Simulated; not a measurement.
# Simulated STM of CH3 on Al(111), hcp site, part 2 of 2

Aim: Tersoff-Hamann images and vacuum spectra of CH3 on Al(111), hcp site.

Plane-wave DFT, PBE-D3(BJ), built-in PAW (the session's first sound run).

So far, work function, upper face (eV): step 2 (relaxing the slab) 3.64.

### Step 3. Band densities for the images (continued)

Band density in the ca plane at fractional y = 0.085, with atoms of Al and H within 0.2 Å of it.

Ten steps, logarithmic in the rise over the least value, from '0' (0.00 × 1e-2 Å⁻³) to '9' (4.03 × 1e-2 Å⁻³), each cell a mean:
```
68899888888999988899764310000000000000000000
68999888888899988998764210000000000000000000
78999888888888889998754210000000000000000000
79987899888888889988653210000000000000000000
89976789988877788987653210000000000000000000
79987789888888889988653210000000000000000000
78998888888888889998754210000000000000000000
68999888888899988998764210000000000000000000
68899888888999988899764310000000000000000000
78999888888899989999764311000000000000000000
79998898888888889998764211000000000000000000
89987799888887789998754221100000000000000000
89976789888877789998643222110000000000000000
79988888888887899997643333210000000000000000
78999888888888899987644554321000000000000000
68899888888888998877657875321000000000000000
68899888888888998877657875321000000000000000
78999888888888899987645664321000000000000000
79998888888887899997643343210000000000000000
89976789888877789998643222110000000000000000
89987799888887789998753221100000000000000000
79998898888888889998764211000000000000000000
78999888888899889999764311000000000000000000
```
Columns run along c (16.0 Å, from fractional 0.31 to 1.00 of the cell), rows up along a (8.6 Å). Atoms in or near the plane, at fractional coordinates: Al at (0.37, 0.11), Al at (0.37, 0.44), Al at (0.37, 0.78), H at (0.67, 0.29).

Band density in the ca plane at fractional y = 0.085, with atoms of Al and H within 0.2 Å of it.

Ten steps, logarithmic in the rise over the least value, from '0' (0.000 Å⁻³) to '9' (0.081 Å⁻³), each cell a mean:
```
67899888888999988899764310000000000000000000
68999888888999988998764210000000000000000000
78999899888888889998754210000000000000000000
79987899988888889998754210000000000000000000
79976799998877889988654210000000000000000000
79987799988888889998754210000000000000000000
78998899888888889998754210000000000000000000
68999888888999988998764210000000000000000000
67899888888999988899764310000000000000000000
68999888888999989999764311000000000000000000
78998899888888899998764211000000000000000000
78977799988887889998753211100000000000000000
79976799988877889998643222110000000000000000
78987899988887899987542333210000000000000000
78999888888888999987644554311000000000000000
68899888888889998777657875321000000000000000
67899888888889998777667875321000000000000000
78999888888888999887645664321000000000000000
78988899988888899987643343210000000000000000
78976799988877889997643222110000000000000000
78976799988887889998753221100000000000000000
78998899888888889998754211000000000000000000
68999888888999989999764311000000000000000000
```
Columns run along c (16.0 Å, from fractional 0.31 to 1.00 of the cell), rows up along a (8.6 Å). Atoms in or near the plane, at fractional coordinates: Al at (0.37, 0.11), Al at (0.37, 0.44), Al at (0.37, 0.78), H at (0.67, 0.29).

By hand: a state at energy E under a flat barrier decays with κ = 0.512 √(barrier in eV) Å⁻¹. For the window at +0.3 V the mean barrier is 3.66 − (+0.15) = 3.51 eV, so κ = 0.96 Å⁻¹ for states at the zone centre; the fit gives 1.08 Å⁻¹. It is larger, as for states with momentum along the surface, which decay faster.

Over the biases and setpoints the corrugation runs from 0.24 to 2.0 Å.

### Step 4. Varying the input

A run with a changed input: it repeats the earlier run that gave the images with kpoints.mp_grid.grid from [12, 12, 1] to [2, 2, 1]; its output block differs too.

Input file input.yaml:

```yaml
crystal:
  lattice:
    - [8.5913473914, 0.0, 0.0]
    - [4.2956736957, 7.4403250937, 0.0]
    - [0.0, 0.0, 23.1265371804]
  atoms:
    - { symbol: Al, position: [0.1111111122, 0.1111111122, 0.367543136] }
    - { symbol: Al, position: [0.1111111122, 0.4444444422, 0.367543136] }
    - { symbol: Al, position: [0.1111111089, 0.7777777789, 0.367543136] }
    - { symbol: Al, position: [0.4444444422, 0.1111111122, 0.367543136] }
    - { symbol: Al, position: [0.4444444422, 0.4444444422, 0.367543136] }
    - { symbol: Al, position: [0.4444444422, 0.7777777822, 0.367543136] }
    - { symbol: Al, position: [0.7777777789, 0.1111111089, 0.367543136] }
    - { symbol: Al, position: [0.7777777822, 0.4444444422, 0.367543136] }
[... 19 atom lines left out ...]
    - { symbol: C, position: [0.2222222222, 0.2222222222, 0.6480961229] }
    - { symbol: H, position: [0.2910956748, 0.290249858, 0.6667097937] }
    - { symbol: H, position: [0.290249858, 0.0853211338, 0.6667097937] }
    - { symbol: H, position: [0.0853211338, 0.2910956748, 0.6667097937] }
kpoints:
  mp_grid: { grid: [2, 2, 1] }
hamiltonian:
  xc: pbe
  dispersion: d3bj
scf:
  occupations: { method: fermi_dirac, width: 0.05 }
  convergence: { dr2_threshold: 1.0e-09 }
  n_extra_bands: 55
efield:
  axis: 3
  dipole_correction: true
  ramp_position: 0.97
  ramp_width: 0.06
output:
  band_densities: [{ e_range: [-1.0, 0] }, { e_range: [0, 1.0] }]
  write_potential: true
  write_density: true
  volumetric_format: npy
basis:
  ecutwfc: "600 eV"
```

On the command line:

```
dft run input.yaml --threads 4 --pin off --max-ram 6144MiB --backend cpu --events-out ev --progress --plain --runs-dir out
```

Wall time 13 s (4 threads of Arm Neoverse V2, shared host); peak memory 3 GiB.

| quantity | this run | earlier run | difference |
| --- | --- | --- | --- |
| work function, upper face (eV) | 3.864 | 3.658 | 0.21 |
| work function, lower face (eV) | 4.207 | 3.959 | 0.25 |
| dipole along the normal (e·Å) | 0.1211 | 0.1065 | 0.015 |
| decay constant at -1 V (Å⁻¹) | 1.157 | 1.128 | 0.029 |
| corrugation at -1 V, setpoint from 3 Å (Å) | 1.684 | 1.800 | -0.12 |
| decay constant at +1 V (Å⁻¹) | 1.062 | 0.9130 | 0.15 |
| corrugation at +1 V, setpoint from 3 Å (Å) | 1.473 | 0.4949 | 0.98 |

What moves beyond 0.01 in its unit (for the dipole 0.5 % and 5e-5 e·Å, for corrugations under 0.1 Å a tenth of their size): corrugation at +1 V, setpoint from 3 Å (+0.978 Å), dipole along the normal (+0.0147 e·Å), work function, lower face (+0.247 eV), work function, upper face (+0.206 eV) and decay constant at +1 V (+0.149 Å⁻¹), among others.

The change shows in the results, which are not taken further.

### Step 5. A changed input: basis.xc_grid = 2

Another changed input: it repeats the earlier run that gave the images with basis.xc_grid to 2; its output block differs too.

Edit input.yaml of step 4 so:

```diff
@@ -38,3 +38,3 @@
 kpoints:
-  mp_grid: { grid: [2, 2, 1] }
+  mp_grid: { grid: [12, 12, 1] }
 hamiltonian:
@@ -58 +58,2 @@
   ecutwfc: "600 eV"
+  xc_grid: 2
```

Wall time 3.7 min (4 threads); peak memory 5.4 GiB; 14 min of CPU time.

This step gave:

```yaml
decay_constant_at_minus_1_v: 1.127 Å⁻¹
decay_constant_at_plus_1_v: 0.9121 Å⁻¹
```

Tip height over the top atom over a1 and a2. Constant current at the density 6.282e-06 e/Å^3, sample bias -1 V.

Values in Å, 12 rows by 16 columns, each cell a mean:
```
2.19 2.37 2.66 2.88 3.08 3.17 3.18 3.12 2.95 2.74 2.45 2.24 2.06 1.98 1.96 2.03
2.01 2.09 2.24 2.40 2.61 2.74 2.81 2.80 2.69 2.55 2.33 2.18 2.05 1.99 1.95 1.96
2.05 2.05 2.08 2.14 2.25 2.34 2.42 2.44 2.41 2.34 2.23 2.15 2.07 2.04 2.04 2.05
2.28 2.25 2.19 2.17 2.17 2.19 2.21 2.22 2.22 2.21 2.19 2.17 2.16 2.17 2.23 2.27
2.66 2.65 2.57 2.47 2.34 2.26 2.20 2.16 2.13 2.14 2.17 2.21 2.28 2.37 2.51 2.60
3.05 3.08 3.05 2.96 2.77 2.59 2.37 2.25 2.15 2.12 2.15 2.23 2.38 2.56 2.79 2.94
3.32 3.39 3.40 3.35 3.21 3.04 2.75 2.50 2.27 2.18 2.17 2.23 2.41 2.65 2.96 3.15
3.44 3.55 3.61 3.60 3.51 3.38 3.13 2.86 2.51 2.30 2.19 2.21 2.36 2.60 2.97 3.22
3.41 3.57 3.68 3.71 3.68 3.58 3.39 3.16 2.79 2.48 2.23 2.17 2.24 2.44 2.83 3.13
3.25 3.46 3.63 3.70 3.71 3.66 3.52 3.33 3.01 2.69 2.32 2.15 2.12 2.24 2.56 2.89
2.93 3.20 3.45 3.57 3.63 3.62 3.53 3.38 3.11 2.82 2.43 2.20 2.06 2.08 2.28 2.55
2.53 2.81 3.12 3.30 3.43 3.46 3.42 3.31 3.09 2.84 2.49 2.25 2.06 2.00 2.07 2.23
```
Columns: a1 from 0 to 0.958; rows upwards: a2 from 0 to 0.958.

Tip height over the top atom over a1 and a2. Constant current at the density 1.990e-05 e/Å^3, sample bias +1 V.

Values in Å, 12 rows by 16 columns, each cell a mean:
```
2.87 2.89 2.92 2.96 3.02 3.05 3.05 3.03 2.98 2.93 2.90 2.88 2.86 2.86 2.86 2.86
2.86 2.87 2.89 2.91 2.94 2.96 2.98 2.98 2.95 2.93 2.90 2.89 2.87 2.86 2.86 2.86
2.87 2.87 2.88 2.90 2.92 2.93 2.94 2.95 2.94 2.93 2.92 2.90 2.88 2.87 2.86 2.86
2.88 2.88 2.89 2.90 2.92 2.93 2.93 2.94 2.94 2.94 2.93 2.92 2.90 2.89 2.88 2.88
2.91 2.91 2.91 2.92 2.92 2.93 2.93 2.94 2.94 2.94 2.94 2.93 2.93 2.92 2.92 2.91
2.99 2.99 2.99 2.98 2.96 2.95 2.94 2.94 2.94 2.94 2.94 2.94 2.94 2.95 2.96 2.97
3.09 3.11 3.12 3.10 3.06 3.01 2.97 2.95 2.94 2.94 2.94 2.94 2.94 2.96 3.00 3.04
3.15 3.21 3.25 3.24 3.19 3.13 3.04 2.98 2.95 2.93 2.93 2.93 2.94 2.95 3.00 3.06
3.14 3.23 3.31 3.33 3.30 3.24 3.13 3.04 2.96 2.93 2.92 2.92 2.92 2.93 2.97 3.03
3.06 3.15 3.27 3.32 3.33 3.29 3.19 3.09 2.99 2.93 2.91 2.90 2.90 2.90 2.92 2.96
2.96 3.03 3.14 3.22 3.27 3.26 3.20 3.11 3.00 2.94 2.90 2.88 2.88 2.88 2.89 2.91
2.90 2.93 3.01 3.08 3.15 3.17 3.14 3.08 3.00 2.94 2.89 2.88 2.87 2.86 2.87 2.88
```
Columns: a1 from 0 to 0.958; rows upwards: a2 from 0 to 0.958.

| quantity | this run | earlier run | difference |
| --- | --- | --- | --- |
| work function, upper face (eV) | 3.658 | 3.658 | 3.2e-5 |
| work function, lower face (eV) | 3.959 | 3.959 | 3.5e-5 |
| dipole along the normal (e·Å) | 0.1065 | 0.1065 | 1.3e-6 |
| decay constant at -1 V (Å⁻¹) | 1.127 | 1.128 | -0.0010 |
| corrugation at -1 V, setpoint from 3 Å (Å) | 1.801 | 1.800 | 2.6e-4 |
| decay constant at +1 V (Å⁻¹) | 0.9121 | 0.9130 | -8.9e-4 |
| corrugation at +1 V, setpoint from 3 Å (Å) | 0.4931 | 0.4949 | -0.0018 |

Nothing in the table moves by 0.01 in its unit (for the dipole 0.5 % and 5e-5 e·Å).

### Step 6. Summary of results

| Property | Result |
| --- | --- |
| work function | 3.66 eV |
| filled states, sample bias -0.3 V, setpoint the mean density at 3 Å | corrugation 2.0 Å, highest over C |
| filled states, sample bias -0.3 V, setpoint the mean density at 5 Å | corrugation 1.9 Å, highest over C |
| filled states, sample bias -1 V, setpoint the mean density at 3 Å | corrugation 1.8 Å, highest over C |
| filled states, sample bias -1 V, setpoint the mean density at 5 Å | corrugation 1.7 Å, highest over C |
| filled states, sample bias -2 V, setpoint the mean density at 3 Å | corrugation 1.6 Å, highest over C |
| filled states, sample bias -2 V, setpoint the mean density at 5 Å | corrugation 1.5 Å, highest over C |
| empty states, sample bias +0.3 V, setpoint the mean density at 3 Å | corrugation 1.7 Å, highest over C |
| empty states, sample bias +0.3 V, setpoint the mean density at 5 Å | corrugation 1.7 Å, highest over C |
| empty states, sample bias +1 V, setpoint the mean density at 3 Å | corrugation 0.49 Å, highest over C |
| empty states, sample bias +1 V, setpoint the mean density at 5 Å | corrugation 0.24 Å, highest over C |
| empty states, sample bias +2 V, setpoint the mean density at 3 Å | corrugation 0.61 Å, highest over C |
| empty states, sample bias +2 V, setpoint the mean density at 5 Å | corrugation 0.48 Å, highest over C |

**Reading.** The bright spots lie over C in the filled states and over C in the empty states, with corrugations from 0.24 to 2.0 Å. Atoms moved by up to 1.3 Å in the relaxation, so the end structure is to be read from its coordinates and not from the name. Between 3 and 5 Å the density falls as exp(−2κz) with κ from 0.84 to 1.16 Å⁻¹, so the current drops by a factor of 5.3 to 10 per ångström. The Tersoff-Hamann model takes an s-wave tip and leaves out forces between tip and sample. The in-plane cell was held at the value typed in, not relaxed.

[Logs are printed without paths, hosts, clocks, repeated set-up lines and the standing remarks that a program may print on its own settings, such as how far it seeks lower states.]

[Hosts, paths, dates, database ids (printed as entryN), source tags and the programs' standing remarks are cut or masked in the printed files.]
